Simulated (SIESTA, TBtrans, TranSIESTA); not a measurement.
# Transport through carbon nanotube (3, 3); a Ca atom over a ring, part 4 of 4

A study of how the conductance of carbon nanotube (3, 3); a Ca atom over a ring changes with the level of theory. The current runs along the third cell vector; the first and last atoms are layers of the leads.

SIESTA 5.4.2, TranSIESTA 5.4.2 and TBtrans 5.4.2; PBE, numerical atomic orbitals (DZP), PseudoDojo norm-conserving files converted to PSML; other levels are named step by step (the session's first sound run).

So far, conductance (G₀): step 4 (T(E) at 0 V, case PBE, DZP) 1.88; step 6 (case basis SZP) 1.53; step 10 (case energy shift 0.02 Ry) 1.92.

### Step 12. T(E) at 0 V, case periodic cell

This step: PBE, numerical atomic orbitals (DZP), PseudoDojo norm-conserving files converted to PSML; Hamiltonian of the periodic cell between leads' self-energies (TBtrans 5.4.2).

TBT.fdf reads:

```
TS.Voltage 0 eV
TBT.HS DEV.TSHS
%block TBT.k
  1 0 0 0.0
  0 1 0 0.0
  0 0 1 0.0
%endblock TBT.k
%block TBT.Contour.line
  from -2.0125 eV to 2.0125 eV
  delta 0.025 eV
  method mid-rule
%endblock TBT.Contour.line
TBT.T.Bulk true
TBT.DOS.Gf true
TBT.T.Eig 3
TBT.Elecs.Eta 0.0001 eV
TBT.DOS.A true
TBT.Current.Orb true
%include DEV.fdf
```

The run is started by

```
$ OMP_NUM_THREADS=1 mpirun -n 8 tbtrans TBT.fdf > periodic.tbt0.out
```

The program printed:

```text
[set-up: chosen lines alone; mixer, timer, moment and ruler lines and repeats of a warning are left out throughout]
                           *  WELCOME TO TBtrans  *
reinit: Reading from file TBT.fdf
reinit: System Label: DEV
tbt: Number of transport k-points = 1
tbt: Electronic temperature (reference)             =  300.0000 K
tbt: No applied bias
tbt:           >> Electrodes <<
tbt: >> Left
tbt:   Chemical shift                               =    0.000000 eV
tbt:   Electronic temperature                       =  300.000000 K
[...]
Right principal cell is perfect!
Region (49): [A]-device
  [ 37 -- 85 ]
  [ 1 -- 36 ]
  [ 37 -- 61 ]
  [ 86 -- 121 ]
  [ 62 -- 85 ]
Region (3): [TRI] device region
tbt: [memory] sum of electrode and sparse: 40.992 MB
tbt: Estimated file size of DEV.TBT_UP.nc: 167.748 MB
[...]
Currents (ensure entire Fermi function window):
Left -> Right, V [V] / I [A]:  0.00000     V /  0.00000     A
Left -> Right, V [V] / P [W]:  0.00000     V /  0.00000     W
[...]
tbt: Estimated file size of DEV.TBT_DN.nc: 167.748 MB
[...]
Currents (ensure entire Fermi function window):
Left -> Right, V [V] / I [A]:  0.00000     V /  0.00000     A
Left -> Right, V [V] / P [W]:  0.00000     V /  0.00000     W
```

The job ended after 8.3 min (8 MPI ranks of Arm Neoverse V2, shared host; peak memory 1.2 GiB).

Each spin. Transmission against energy, zero at the Fermi level:

```
energy (eV)     up   down
     -2.000  1.000  1.000
     -1.900  0.999  0.999
     -1.800  0.999  0.999
     -1.700  0.999  0.999
     -1.600  0.999  0.999
     -1.500  0.999  0.999
     -1.400  0.999  0.999
     -1.300  0.999  0.999
     -1.200   1.51   1.51
     -1.100   1.87   1.87
     -1.000   1.94   1.94
     -0.900   1.97   1.97
     -0.800   1.98   1.98
     -0.700   1.99   1.99
     -0.600   2.00   2.00
     -0.550   2.00   2.00
     -0.525   2.00   2.00
     -0.500   2.00   2.00
     -0.400   1.99   1.99
     -0.300   1.99   1.99
     -0.200   1.96   1.96
     -0.100   1.88   1.88
      0.000  0.955  0.957
      0.100   1.64   1.64
      0.125   1.66   1.66
      0.200   1.56   1.56
      0.300   1.09   1.09
      0.400   1.20   1.20
      0.500   1.66   1.66
      0.600   1.84   1.84
      0.625   1.85   1.85
      0.700   1.75   1.75
      0.725   1.77   1.77
      0.800   3.22   3.22
      0.900   4.50   4.50
      0.925   4.56   4.56
      1.000   4.10   4.10
      1.100   4.21   4.21
      1.200   4.34   4.34
      1.300   4.43   4.43
      1.400   4.51   4.51
      1.500   4.56   4.56
      1.600   4.61   4.61
      1.700   4.65   4.65
      1.800   4.69   4.69
      1.900   4.72   4.72
      2.000   4.75   4.75
```

The conductance is 1.30 G0, 30 % under that of the case PBE, DZP. That is a thermal mean; T at the Fermi level itself gives 0.956 G0. The largest eigenchannels at the Fermi level pass 0.92, 0.92, 0.037 and 0.035.

### Step 13. The ladder of levels

This step: transmission of one junction over levels of basis, functional and code, with cost (SIESTA post-processed).

The levels are set side by side. They share one geometry, unless a row names other leads, so they differ by the settings that each row names.

Times from shared hosts; unsound rungs are left out. Ladder, by row:

```
               level  program  T at E_F, sum over listed spins  conductance (G0)  r.m.s. of T(E) from the first row  core-minutes, all zero-bias steps
            PBE, DZP  TBtrans                            3.796             1.876                                  0                              363.5
           basis SZP  TBtrans                            2.946              1.53                             0.5116                              63.21
energy shift 0.02 Ry  TBtrans                            3.858             1.923                             0.3682                              392.7
       periodic cell  TBtrans                            1.912             1.304                             0.3726                              215.8
```

1e-10 stands for smaller values and for energies where a level's lead has no channel. Transmission against energy, zero at the Fermi level:

```
energy (eV)  PBE, DZP  basis SZP  energy shift 0.02 Ry  periodic cell
     -2.000      2.00       2.00                  2.00           2.00
     -1.800      2.00       2.00                  2.00           2.00
     -1.600      2.00       2.00                  2.00           2.00
     -1.400      2.00       2.00                  2.00           2.00
     -1.200      2.78       3.09                  2.38           3.02
     -1.000      3.83       3.92                  3.76           3.89
     -0.800      3.96       3.97                  3.93           3.97
     -0.600      3.99       3.99                  3.98           3.99
     -0.575      3.99       3.99                  3.99           4.00
     -0.550      3.99       3.99                  3.99           4.00
     -0.475      4.00       3.99                  3.99           3.99
     -0.400      3.99       3.98                  3.99           3.99
     -0.200      3.86       3.90                  3.06           3.93
      0.000      3.80       2.95                  3.86           1.91
      0.200      3.40       2.16                  3.44           3.12
      0.400      1.89       2.55                  2.02           2.39
      0.600      2.70       3.29                  2.73           3.67
      0.625      2.82       2.96                  2.86           3.71
      0.800      6.24       7.08                  7.48           6.45
      1.000      8.38       9.16                  9.43           8.20
      1.200      8.39       8.85                  8.72           8.68
      1.400      9.01       9.20                  9.08           9.01
      1.600      9.22       9.41                  9.27           9.23
      1.800      9.38       9.56                  9.42           9.38
      2.000      9.51       9.65                  9.53           9.50
```

### Step 14. The electrode run with other settings

This step: PBE, numerical atomic orbitals (DZP), PseudoDojo norm-conserving files converted to PSML; periodic bulk run (SIESTA 5.4.2).

System of this step: principal layer of the lead. The cell holds 36 atoms: 36 C. Cell: a = 12.068 Å, b = 12.068 Å, c = 7.379 Å, α = 90.0°, β = 90.0°, γ = 90.0°. Vacuum lies along a and b. The structure's axis is c.

ELEC.fdf reads:

```
SystemLabel ELEC
NumberOfAtoms 36
NumberOfSpecies 2
%block ChemicalSpeciesLabel
  1 6 C
  2 20 Ca
%endblock ChemicalSpeciesLabel
LatticeConstant 1.0 Ang
%block LatticeVectors
  12.068000 0.000000 0.000000
  0.000000 12.068000 0.000000
  0.000000 0.000000 7.378536
%endblock LatticeVectors
AtomicCoordinatesFormat Ang
%block AtomicCoordinatesAndAtomicSpecies
  4.122665 6.729669 0.614878 1
  5.017000 7.795496 0.614878 1
  5.017000 4.272504 0.614878 1
  6.387201 4.030901 0.614878 1
  7.592135 7.341430 0.614878 1
  8.068000 6.034000 0.614878 1
  4.000000 6.034000 1.844634 1
  4.475866 4.726570 1.844634 1
  5.680800 8.037099 1.844634 1
  7.051000 7.795496 1.844634 1
  7.051000 4.272504 1.844634 1
  7.945335 5.338331 1.844634 1
  4.122665 6.729669 3.074390 1
  5.017000 7.795496 3.074390 1
  5.017000 4.272504 3.074390 1
  6.387201 4.030901 3.074390 1
  7.592135 7.341430 3.074390 1
  8.068000 6.034000 3.074390 1
  4.000000 6.034000 4.304146 1
  4.475866 4.726570 4.304146 1
  5.680800 8.037099 4.304146 1
  7.051000 7.795496 4.304146 1
  7.051000 4.272504 4.304146 1
  7.945335 5.338331 4.304146 1
  4.122665 6.729669 5.533902 1
  5.017000 7.795496 5.533902 1
  5.017000 4.272504 5.533902 1
  6.387201 4.030901 5.533902 1
  7.592135 7.341430 5.533902 1
  8.068000 6.034000 5.533902 1
  4.000000 6.034000 6.763658 1
  4.475866 4.726570 6.763658 1
  5.680800 8.037099 6.763658 1
  7.051000 7.795496 6.763658 1
  7.051000 4.272504 6.763658 1
  7.945335 5.338331 6.763658 1
%endblock AtomicCoordinatesAndAtomicSpecies
%block DM.InitSpin
%endblock DM.InitSpin
XC.Functional GGA
XC.Authors PBE
PAO.BasisSize DZP
PAO.EnergyShift 0.01 Ry
PAO.SplitNorm 0.15
Mesh.Cutoff 300 Ry
ElectronicTemperature 300 K
Spin polarized
MaxSCFIterations 50
SCF.MustConverge true
SCF.DM.Tolerance 0.0001
SCF.H.Tolerance 0.001 eV
SCF.Mixer.Method Pulay
SCF.Mixer.Weight 0.05
SCF.Mixer.History 10
WriteMullikenPop 1
%block kgrid.MonkhorstPack
  1 0 0 0.0
  0 1 0 0.0
  0 0 42 0.0
%endblock kgrid.MonkhorstPack
Diag.ParallelOverK true
TS.HS.Save true
TS.DE.Save true
```

The run is started by

```
$ OMP_NUM_THREADS=1 mpirun -n 8 siesta ELEC.fdf > dzp.v0.lead.out
```

The program printed:

```text
[citations, the echo of the input, basis dumps, timers and the abort block are left out]
Parallelisations: MPI
NetCDF support
NetCDF-4 support
Lua support
DFT-D3 support

Runtime information:

                           ***********************
                           *  WELCOME TO SIESTA  *
                           ***********************

 NOTE: Siesta V5 introduces some new defaults for basis-set generation
 NOTE: which might lead to slightly different numerical results.
 NOTE: Please see the manual for full details and compatibility measures.

reinit: Reading from file ELEC.fdf
*** WARNING:  FDF module: fdf_read: block DM.InitSpin is empty...

reinit: -----------------------------------------------------------------------
reinit: System Name:
reinit: -----------------------------------------------------------------------
reinit: System Label: ELEC
reinit: -----------------------------------------------------------------------

NOTE on units for spin output:
{S} is the spin magnetic moment, in units of the Bohr magneton,
assuming a g-factor for the electron spin of exactly 2.
The spin magnetic moment is then numerically equal to the charge inbalance,
in units of electrons, between the spin-up and -down channels.

initatom: Reading input for the pseudopotentials and atomic orbitals ----------
Species number:   1 Atomic number:    6 Label: C
Species number:   2 Atomic number:   20 Label: Ca

Ground state valence configuration (from tables):   2s02  2p02  3d00  4f00
Ground state valence configuration (from tables):   4s02  4p00  3d00  4f00

---- Processing specs for species: C
pseudo_read: ERROR: Pseudopotential file not found: C.{vps,psf,psml}

Stopping Program from Node:    0
Stopping Program from Node:    0
```

Run time: 0.52 s. Hardware: 8 MPI ranks; peak memory 0.32 GiB.

The input was rejected at the start.

The fault put into the input: a pseudopotential set that isn't there (pseudo = "dojo-sr-scan-0.4").

The files named were not found; the set has to be one that is installed.

### Step 15. Summary of results

```yaml
conductance_pbe_dzp: 1.88 G₀
conductance_basis_szp: 1.53 G₀
conductance_energy_shift_0p02_ry: 1.92 G₀
conductance_periodic_cell: 1.30 G₀
```

**Reading.** The conductance is 1.88 G0 by PBE, DZP and spans 1.30 (periodic cell) to 1.92 G0 (energy shift 0.02 Ry) over the 4 levels of the ladder counted here; side tests aren't counted. So the choice matters moderately. In the case PBE, DZP the junction passes 94 % of what the lead's channels allow, close to ballistic. Its spin polarisation (up − down)/(up + down) at the Fermi level is -2.0 %, and it runs from -8.1 to -0.89 % within 0.08 eV. Among rungs that give a conductance the cost spans 63 to 393 core-minutes on shared hosts, where costs within about 30 % count as alike and the number of cycles enters too; among the ladder's rungs the cheapest within 10 % of the conductance by PBE, DZP is PBE, DZP or energy shift 0.02 Ry, a match at the Fermi level that need not hold over the whole curve. The geometry stands as built, unrelaxed; at zero bias the first case bears forces up to 7.0 eV/Å on atoms away from the electrode layers. The open region's charge is off by over 0.1 electron in 2 of the runs shown, so levels there can be shifted. The moments end in another state than in the first case for basis SZP and periodic cell (single atoms differ by up to 0.8 μB), so those values differ by magnetic state too. Of the session's 17 records, 4 are not shown: repeated electrode runs and relaxations, cycles of the same form as earlier ones, some side tests of settings, or summaries that rest on unsound runs.

[Logs are printed without paths, hosts, clocks, repeated set-up lines and the standing remarks that a program may print on its own settings, such as how far it seeks lower states.]

[Hosts, paths, dates, database ids (printed as entryN), source tags and the programs' standing remarks are cut or masked in the printed files.]

[The hand estimate by Mott's formula is printed only where it lies within 25 % of the full integral.]
